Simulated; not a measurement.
# Arsenene monolayer in a perpendicular field

Wanted: the out-of-plane response of the arsenene monolayer. A positive field points along +c.

Program: an electronic-structure code. Level of theory: plane-wave DFT, r2SCAN-D4, built-in PAW, in the first sound run; inputs show where later runs differ. Results are calculated unless marked as measured.

## Step 1: Starting point

The cell holds 2 atoms: 2 As. Cell: a = 3.610 Å, b = 3.610 Å, c = 19.400 Å, α = 90.0°, β = 90.0°, γ = 120.0°. Vacuum lies along c.

## Step 2: Relaxation

The starting cell is a guess, so the in-plane lattice and the atoms are relaxed first, with the slab cut off from its images along the normal. The program lengthens the vector along the normal by itself, so c and the volume that it reports differ from the typed ones.

Input file input.yaml:

```yaml
crystal:
  lattice:
    - [3.61, 0.0, 0.0]
    - [-1.805, 3.1263517077, 0.0]
    - [0.0, 0.0, 19.4]
  atoms:
    - { symbol: As, position: [0.6666666667, 0.3333333333, 0.4639175258] }
    - { symbol: As, position: [0.3333333333, 0.6666666667, 0.5360824742] }
  periodic: [true, true, false]
kpoints:
  mp_grid: { grid: [12, 12, 1] }
hamiltonian:
  xc: r2scan
  dispersion: d4
scf:
  occupations: { method: fermi_dirac, width: 0.05 }
  convergence: { dr2_threshold: 1.0e-09 }
relax:
  f_tol: 0.004
  max_steps: 90
  cell: {}
output:
  write_potential: true
  write_density: true
  volumetric_format: npy
```

Started as:

```sh
$ dft run input.yaml --threads 4 --pin off --max-ram 6144MiB --backend cpu --events-out ev --progress --plain --runs-dir out
```

Numbers of over 12 decimals in the logs are rounded to 6 here.

The log of the run:

```text
Warning: crystal.periodic: the lattice vector that does not repeat stood 0.000° off the slab's normal, 19.400 Å along it as the deck builds it. The run solves the slab on a vector along the normal, 26.600 Å long, with every atom where it was (on the deck's vector they left 18.00 Å outside them, and the widest stretch free of ions among them is 1.40 Å). A fractional position that the run reports is one of the run's ce [...]
Warning: relax.cell: scf.convergence.dr2_threshold = 1e-9 eV is looser than the 1.53893505721e-10 eV advised for a relaxation that steers and ends on the stress (1e-10 eV for each atom of the cell: 2, times the square of relax.cell.stress_2d_tol = 0.05 N/m over 11.4 Å (the atoms' height at the walk's start and 5 Å past either face), 4.386e-2 GPa, over a crystal's default 0.05). What an SCF threshold leaves in a stress goes as its square root, and in the free energy as the threshold itself, and one threshold admits the most on a small cell: [figures from the program's tests cut] Set scf.convergence.dr2_threshold to 1.53893505721e-10 eV or tighter. [rest of the remark cut]
crystal.periodic: the lattice vector that does not repeat stood 0.000° off the slab's normal, 19.400 Å along it as the deck builds it. The run solves the slab on a vector along the normal, 26.600 Å long, with every atom where it was (on the deck's vector they left 18.00 Å outside them, and the widest stretch free of ions among them is 1.40 Å). A fractional position that the run reports is one of the run's cell, which [...]
Engine: dft, aarch64-unknown-linux-gnu
Pseudopotentials: kind: paw
Pseudopotential: As, paw, valence charge 15, recommended cutoff 500 eV (meta_gga), As.paw
Functional definition: r2SCAN
  parameter k0 = 0.174
  parameter k1 = 0.065
  parameter a1 = 4.9479
  exchange = r2scan_x(k0 = k0, k1 = k1, a1 = a1)
  correlation = r2scan_c
Crystal: 2 atoms, lattice volume = 300.211 Å³
Basis set: ecut = 500 eV, 7717 PW (Γ), exchange–correlation on 108×108×800 points (64 copies of the dense FFT grid, shifted against one another)
Bands: 19, of which v1, the nominal top of the filled ones, is band 15 counted from 1 (14 counted from 0)
Symmetry: 12 space group operations
Space group: P-3m1 (ITA 164), of the structure as read, at distance tolerance 6.7e-5 Å
k-points: 19 of 144
Non-local potential: As, projectors of the file, l = 0: 2, l = 1: 2, l = 2: 3, l = 3: 1
PAW form: soft (Blöchl's): semilocal exchange-correlation on the pseudo side does not see the compensation charge
PAW frozen core: As, regenerated for the run's functional (the file was generated under x = pbe(κ = 0.804, μ = 0.219515), c = pbe(β = 0.066725))
PAW one-centre angular grid: As, 590 points (default); XC on 160 Gauss nodes
Initial density: superposition of atomic densities (neutral atoms: chi_scale 0, normalization atom), corrected by the library's trained network
Initial wavefunctions: pseudopotential atomic-orbital guess
Functional: x = r2scan, c = r2scan; τ floored in thin density (d = 2e-4 eV/Å³)
SCF iter   1: F=—  HF=-9729.253073 eV  |F-HF|=—  |Δ(HF+E_count)|=         —  Δρ=1.14e-3  dr2=2.74e-3  dr2_τ=3.65e-3  ethr=1.77e-3  ⟨swp⟩=10.0  Hψ=2343  notcnv=0
preconditioner: auto → none  [insulator: Δε(μ)=1.883 eV  Ē_g=9.961 eV  σ=0.050 eV  W_gap=1.00  n_scr=14 (ndim 8)  ℏωp=6.8 eV  f_vac=0.796  D(μ)=0.00/eV (n_scr^D=0)  ε∞_Penn≈1.5]
SCF iter   2: F=—  HF=-9729.253211 eV  |F-HF|=—  |Δ(HF+E_count)|=   1.37e-4  Δρ=5.44e-4  dr2=5.48e-4  dr2_τ=1.05e-5  ethr=9.14e-6  ⟨swp⟩=3.7  Hψ=1070  notcnv=0
SCF iter   3: F=—  HF=-9729.253867 eV  |F-HF|=—  |Δ(HF+E_count)|=   6.57e-4  Δρ=2.32e-4  dr2=8.41e-5  dr2_τ=1.81e-6  ethr=1.83e-6  ⟨swp⟩=3.0  Hψ=570  notcnv=0
SCF iter   4: F=—  HF=-9729.254114 eV  |F-HF|=—  |Δ(HF+E_count)|=   2.46e-4  Δρ=3.19e-5  dr2=3.40e-6  dr2_τ=8.63e-8  ethr=2.80e-7  ⟨swp⟩=4.0  Hψ=845  notcnv=0
SCF iter   5: F=—  HF=-9729.254118 eV  |F-HF|=—  |Δ(HF+E_count)|=   4.63e-6  Δρ=7.32e-6  dr2=1.23e-7  dr2_τ=3.49e-9  ethr=1.13e-8  ⟨swp⟩=4.0  Hψ=782  notcnv=0
SCF iter   6: F=—  HF=-9729.254105 eV  |F-HF|=—  |Δ(HF+E_count)|=   1.28e-5  Δρ=1.45e-6  dr2=5.89e-9  dr2_τ=1.38e-10  ethr=4.11e-10  ⟨swp⟩=3.2  Hψ=534  notcnv=0
SCF iter   7: F=-9729.254105 eV  HF=-9729.254105 eV  |F-HF|=1.22e-9  |Δ(HF+E_count)|=   5.55e-8  Δρ=1.52e-7  dr2=1.21e-10  dr2_τ=1.02e-12  ethr=3.33e-12  ⟨swp⟩=11.7  Hψ=2521  notcnv=0
SCF 1 converged in 7 iterations: F = -9729.254105 eV  dr2 = 1.21e-10
  greatest PAW one-centre occupation: 0.999 electrons in one spin orbital (limit 2), on the As atom at site 1 (counted from 0), in its partial waves of l = 2
relax step   1: F+E_penalty+E_count = -9729.25410543 eV  Δ(F+E_penalty+E_count) = +0.000e0 eV  max|allowed force component| = 5.253e-1 eV/Å  Δτ_max = 0.0000 Å  P = -1.185 N/m  Ω = 300.211 Å³  fix = [c, alpha, beta]  reactions: c -0.000 N/m  (7 SCF iters, accepted)
Crystal: 2 atoms, lattice volume = 297.649 Å³
Basis set: ecut = 500 eV, 7657 PW (Γ), exchange–correlation on 108×108×800 points (64 copies of the dense FFT grid, shifted against one another)
Initial density: handed on by an earlier stage of this run
Initial wavefunctions: those handed on with the density
iter 1 solved again at ethr=3.03e-5 eV; its pass at ethr=3.10e-3 eV (dr2=9.09e-3 eV) is discarded
SCF iter   1: F=—  HF=-9729.255748 eV  |F-HF|=—  |Δ(HF+E_count)|=         —  Δρ=1.49e-3  dr2=8.46e-3  dr2_τ=4.91e-3  ethr=3.03e-5  ⟨swp⟩=2.3  Hψ=2175  notcnv=0
preconditioner: auto → none  [insulator: Δε(μ)=2.145 eV  Ē_g=10.198 eV  σ=0.050 eV  W_gap=1.00  n_scr=14 (ndim 8)  ℏωp=6.8 eV  f_vac=0.798  D(μ)=0.00/eV (n_scr^D=0)  ε∞_Penn≈1.4]
SCF iter   2: F=—  HF=-9729.260228 eV  |F-HF|=—  |Δ(HF+E_count)|=   4.48e-3  Δρ=7.08e-4  dr2=7.26e-4  dr2_τ=1.75e-5  ethr=2.82e-5  ⟨swp⟩=3.9  Hψ=715  notcnv=0
SCF iter   3: F=—  HF=-9729.260448 eV  |F-HF|=—  |Δ(HF+E_count)|=   2.20e-4  Δρ=2.75e-4  dr2=9.27e-5  dr2_τ=1.32e-6  ethr=2.42e-6  ⟨swp⟩=2.4  Hψ=535  notcnv=0
SCF iter   4: F=—  HF=-9729.260488 eV  |F-HF|=—  |Δ(HF+E_count)|=   3.98e-5  Δρ=3.03e-5  dr2=1.86e-6  dr2_τ=4.48e-8  ethr=3.09e-7  ⟨swp⟩=3.7  Hψ=692  notcnv=0
SCF iter   5: F=—  HF=-9729.260474 eV  |F-HF|=—  |Δ(HF+E_count)|=   1.43e-5  Δρ=7.31e-6  dr2=7.66e-8  dr2_τ=1.54e-9  ethr=6.21e-9  ⟨swp⟩=2.9  Hψ=703  notcnv=0
SCF iter   6: F=—  HF=-9729.260474 eV  |F-HF|=—  |Δ(HF+E_count)|=   5.74e-8  Δρ=1.43e-6  dr2=2.80e-9  dr2_τ=6.90e-11  ethr=2.55e-10  ⟨swp⟩=3.4  Hψ=770  notcnv=0
SCF iter   7: F=-9729.260474 eV  HF=-9729.260474 eV  |F-HF|=1.82e-11  |Δ(HF+E_count)|=   5.03e-9  Δρ=1.67e-7  dr2=5.07e-11  dr2_τ=1.00e-12  ethr=3.33e-12  ⟨swp⟩=10.7  Hψ=2247  notcnv=0
SCF 2 converged in 7 iterations: F = -9729.260474 eV  dr2 = 5.07e-11
relax step   2: F+E_penalty+E_count = -9729.26047375 eV  Δ(F+E_penalty+E_count) = -6.368e-3 eV  max|allowed force component| = 4.900e-1 eV/Å  Δτ_max = 0.0361 Å  P = -0.263 N/m  Ω = 297.649 Å³  energy of the carried Pulay correction = +4.504e-5 eV  fix = [c, alpha, beta]  reactions: c -0.000 N/m  (7 SCF iters, accepted)
Crystal: 2 atoms, lattice volume = 294.763 Å³
Basis set: ecut = 500 eV, 7585 PW (Γ), exchange–correlation on 108×108×800 points (64 copies of the dense FFT grid, shifted against one another)
iter 1 solved again at ethr=1.00e-5 eV; its pass at ethr=3.10e-3 eV (dr2=3.00e-3 eV) is discarded
SCF iter   1: F=—  HF=-9729.273112 eV  |F-HF|=—  |Δ(HF+E_count)|=         —  Δρ=8.03e-4  dr2=3.07e-3  dr2_τ=1.23e-3  ethr=1.00e-5  ⟨swp⟩=3.3  Hψ=2231  notcnv=0
preconditioner: auto → none  [insulator: Δε(μ)=2.018 eV  Ē_g=10.205 eV  σ=0.050 eV  W_gap=1.00  n_scr=14 (ndim 8)  ℏωp=6.8 eV  f_vac=0.795  D(μ)=0.00/eV (n_scr^D=0)  ε∞_Penn≈1.4]
SCF iter   2: F=—  HF=-9729.272054 eV  |F-HF|=—  |Δ(HF+E_count)|=   1.06e-3  Δρ=3.79e-4  dr2=1.71e-4  dr2_τ=7.15e-6  ethr=1.00e-5  ⟨swp⟩=3.6  Hψ=642  notcnv=0
SCF iter   3: F=—  HF=-9729.272131 eV  |F-HF|=—  |Δ(HF+E_count)|=   7.66e-5  Δρ=1.80e-4  dr2=3.27e-5  dr2_τ=5.55e-7  ethr=5.69e-7  ⟨swp⟩=2.9  Hψ=577  notcnv=0
SCF iter   4: F=—  HF=-9729.272150 eV  |F-HF|=—  |Δ(HF+E_count)|=   1.90e-5  Δρ=1.73e-5  dr2=6.03e-7  dr2_τ=1.88e-8  ethr=1.09e-7  ⟨swp⟩=3.3  Hψ=774  notcnv=0
SCF iter   5: F=—  HF=-9729.272135 eV  |F-HF|=—  |Δ(HF+E_count)|=   1.48e-5  Δρ=2.62e-6  dr2=1.57e-8  dr2_τ=4.30e-10  ethr=2.01e-9  ⟨swp⟩=3.0  Hψ=728  notcnv=0
SCF iter   6: F=-9729.272135 eV  HF=-9729.272135 eV  |F-HF|=1.15e-9  |Δ(HF+E_count)|=   1.96e-8  Δρ=5.72e-7  dr2=5.53e-10  dr2_τ=1.53e-11  ethr=3.33e-12  ⟨swp⟩=11.7  Hψ=2504  notcnv=0
SCF 3 converged in 6 iterations: F = -9729.272135 eV  dr2 = 5.53e-10
relax step   3: F+E_penalty+E_count = -9729.27213489 eV  Δ(F+E_penalty+E_count) = -1.166e-2 eV  max|allowed force component| = 8.797e-3 eV/Å  Δτ_max = 0.0198 Å  P = -0.251 N/m  Ω = 294.763 Å³  energy of the carried Pulay correction = +9.627e-5 eV  fix = [c, alpha, beta]  reactions: c -0.000 N/m  (6 SCF iters, accepted)
[...]
relax step   4: F+E_penalty+E_count = -9729.27278377 eV  Δ(F+E_penalty+E_count) = -6.489e-4 eV  max|allowed force component| = 1.151e-2 eV/Å  Δτ_max = 0.0021 Å  P = -0.055 N/m  Ω = 293.028 Å³  energy of the carried Pulay correction = +1.273e-4 eV  fix = [c, alpha, beta]  reactions: c -0.000 N/m  (5 SCF iters, accepted)
[...]
relax step   5: F+E_penalty+E_count = -9729.27281590 eV  Δ(F+E_penalty+E_count) = -3.213e-5 eV  max|allowed force component| = 1.719e-4 eV/Å  Δτ_max = 0.0001 Å  P = -0.004 N/m  Ω = 292.677 Å³  energy of the carried Pulay correction = +1.336e-4 eV  fix = [c, alpha, beta]  reactions: c -0.000 N/m  (5 SCF iters, accepted)
Initial wavefunctions: pseudopotential atomic-orbital guess (no wavefunctions were taken with the density)
iter 1 solved again at ethr=1.22e-7 eV; its pass at ethr=3.10e-3 eV (dr2=3.66e-5 eV) is discarded
SCF iter   1: F=—  HF=-9729.272706 eV  |F-HF|=—  |Δ(HF+E_count)|=         —  Δρ=4.80e-6  dr2=8.47e-9  dr2_τ=3.12e-8  ethr=1.22e-7  ⟨swp⟩=5.8  Hψ=3783  notcnv=0
eigensolver tolerance schedule: the retry pair's looser diagonalisation over-reported the residual by 4318.02 of it (diagonalisation noise at 0.20 of the residual, at the tolerance the schedule requests for it); recorded, not acted on — ethr = c·dr2/N_el stays at c = 1.0e-1
preconditioner: auto → none  [insulator: Δε(μ)=1.960 eV  Ē_g=10.196 eV  σ=0.050 eV  W_gap=1.00  n_scr=14 (ndim 8)  ℏωp=6.9 eV  f_vac=0.795  D(μ)=0.00/eV (n_scr^D=0)  ε∞_Penn≈1.5]
SCF iter   2: F=—  HF=-9729.272692 eV  |F-HF|=—  |Δ(HF+E_count)|=   1.34e-5  Δρ=2.61e-6  dr2=3.61e-9  dr2_τ=1.04e-9  ethr=2.82e-11  ⟨swp⟩=4.9  Hψ=1057  notcnv=0
SCF iter   3: F=-9729.272692 eV  HF=-9729.272692 eV  |F-HF|=1.86e-9  |Δ(HF+E_count)|=   1.92e-8  Δρ=7.66e-7  dr2=3.70e-10  dr2_τ=1.07e-10  ethr=3.33e-12  ⟨swp⟩=13.6  Hψ=3009  notcnv=0
SCF 6 converged in 3 iterations: F = -9729.272692 eV  dr2 = 3.70e-10
relax step   6: F+E_penalty+E_count = -9729.27269222 eV  Δ(F+E_penalty+E_count) = +1.237e-4 eV  max|allowed force component| = 2.212e-4 eV/Å  Δτ_max = 0.0000 Å  P = -0.005 N/m  Ω = 292.677 Å³  fix = [c, alpha, beta]  reactions: c -0.000 N/m  stress off target by 4.99e-3 N/m on what of the cell is left free  SCF on the basis re-selected at this cell (its energy is not comparable with the rows above)  (3 SCF iters)
basis re-selected at this cell: Δ(F+E_penalty+E_count) = +1.237e-4 eV, ΔP = -0.001 N/m vs the last step (what re-selecting the basis moved, of the pressure what is left beyond the Pulay correction that the steps carried, after the strain that the cell walked since its last selection, with what the two solves' SCF thresholds leave and, on support functions, any second-order correction that the steps lacked; it is no m [...]
WARN: The output density's exchange-correlation potential varies sharply where the density is thin. Do not read a vacuum level from v_tot or v_xc, or from such a field of the output density. On a cell that repeats whose density bears no net charge and no dipole along the vacuum's axis use v_es (v_loc + v_h of the components); under efield.dipole_correction with no amplitude use v_es + v_field, which holds any externa [...]
SCF converged after 3 iterations
Free energy (F): -9729.272692 eV
Harris-Foulkes:  -9729.272692 eV  (|F-HF|=1.86e-9)
Internal energy: -9729.272692 eV  (E = F + TS)
E sigma→0 (E₀):  -9729.272692 eV
Fermi energy:    -4.719587 eV
--- Per-component energies (eV) ---
  E_band       = -939.825254
  E_kinetic    = 204.455746
  E_local      = -45594.002387  (includes V_loc(G=0)·N_el)
  E_nonlocal   = -1340.390966
  E_hartree    = 22753.544145
  E_xc         = -147.744147
  E_vxc        = -168.316493  (∫ρ·V_xc dr)
  E_paw        = -3694.228906  (= ΣΔE_a)
  E_vpaw       = 442.090801  (= ΣTr[D̂ρ^β])
  E_aug_tail   = -0.000013  (compensation charges beyond the density's cutoff)
  E_vtau       = 9.248011  (kinetic-family band-sum trace: ∫τ·v_τ [+ j·A + Jᵃ·Aᵃ] dr)
  E_ewald      = 18092.151978
  E_disp       = -0.143327  (pairwise vdW)
  E_core_change = -2.914816  (= ΣΔE_core)
  E_smearing   = -0.000000  (= −TS)
  E_closure    = 0.000000  (closes the sum)
  Σ components = -9729.272692   (vs F -9729.272692, Δ=0.00e0)
--- Forces (eV/Å), atoms counted from 1 ---
  atom   1  As     0.00000000     0.00000000     0.00022123
  atom   2  As     0.00000000    -0.00000000    -0.00022123
  max |Σ_I F_I| component: 5.78e-19 eV/Å
--- 2D stress c σ (N/m, compression-positive) ---
       -0.004987      -0.000000      -0.000000
       -0.000000      -0.004987      -0.000000
       -0.000000      -0.000000      -0.000000
  P = ½ c Tr σ = -0.0050 N/m
--- Band table (eV; the first three rows and the last of 19) ---
  k-point 0: bands = [... 11 lower, -13.0055, -6.1954, -5.6712, -5.6712, -3.0982, -1.8350, -1.8350, -0.1607]
  k-point 1: bands = [... 11 lower, -12.9841, -6.5789, -6.1492, -5.8961, -2.5580, -1.8382 (-1.8382°), -1.5990, -0.0301]
  k-point 2: bands = [... 11 lower, -12.9730, -8.0049, -6.3944, -6.0508, -3.0160, -1.1316 (-1.1316°), -0.9368, 0.3123]
  k-point 18: bands = [... 11 lower, -16.0392, -10.3372, -7.7287, -7.7287, -3.3585, -0.5312, -0.5312, 3.2131]
  ° read free of the cell's end (the report's vacuum.weakly_bound_levels)
--- Relaxed structure (5 steps of the walk, 5 accepted, 1 SCFs on fresh bases) ---
  F+E_penalty+E_count = -9729.27269222 eV   max|allowed force component| = 2.212e-4 eV/Å   (the final SCF, on the basis selected at the relaxed cell)
  cell:  # Å, volume = 292.6767 Å³
    - [3.564413, 0.0, 0]
    - [-1.782206, 3.086872, 0]
    - [0, 0, 26.59999999792]
  atoms:
    - { symbol: As, position: [0.666667, 0.333333, 0.338889] }
    - { symbol: As, position: [0.333333, 0.666667, 0.390434] }
```

It took 32 s on 4 threads of Arm Neoverse V2, shared host; peak memory 1.2 GiB.

Relaxation path:

| step | energy less that of the first step (eV) | largest force component (eV/Å) | volume (Å³) |
| --- | --- | --- | --- |
| 1 | 0.0000 | 0.5253 | 300.21 |
| 2 | -0.0064 | 0.4900 | 297.65 |
| 3 | -0.0180 | 0.0088 | 294.76 |
| 4 | -0.0187 | 0.0115 | 293.03 |
| 5 | -0.0187 | 0.0002 | 292.68 |
| 6* | -0.0186 | 0.0002 | 292.68 |

Relaxation steps marked * repeat the geometry before them on a plane-wave basis chosen anew for their cell, so energy and pressure can jump there.

Forces are held to the 12 operations that the run works with; a distortion that breaks them can't arise in this run.

| cell as run | before | after | change |
| --- | --- | --- | --- |
| a (Å) | 3.610 | 3.564 | -1.3 % |
| b (Å) | 3.610 | 3.564 | -1.3 % |

The atoms that moved most (Å, along periodic axes as changes of fractional coordinates times the final cell, across vacuum about the mean position):

| atom | dx | dy | dz | length |
| --- | --- | --- | --- | --- |
| As1 | 0.000 | 0.000 | 0.014 | 0.014 |
| As2 | 0.000 | 0.000 | -0.014 | 0.014 |

The relaxed structure:

```xyz
2
Lattice="3.5644 0.0000 0.0000 -1.7822 3.0869 0.0000 0.0000 0.0000 26.6000" Properties=species:S:1:pos:R:3
As    1.7822    1.0290    9.0144
As    0.0000    2.0579   10.3856
```

Numbers from this step:

```
gap on the k-mesh : 1.960 eV
```

The lattice constant a goes from 3.610 to 3.564 Å.

[end of part 1 of 4]

[Logs are printed without paths, hosts, clocks, repeated set-up lines and the standing remarks that a program may print on its own settings, such as how far it seeks lower states.]

[Hosts, paths, dates, database ids (printed as entryN), source tags and the programs' standing remarks are cut or masked in the printed files.]

[Maps of the electrostatic potential energy from the program leave out the sawtooth potential of an applied field or a dipole correction, so their vacuum need not be flat; planar profiles and work functions include it.]
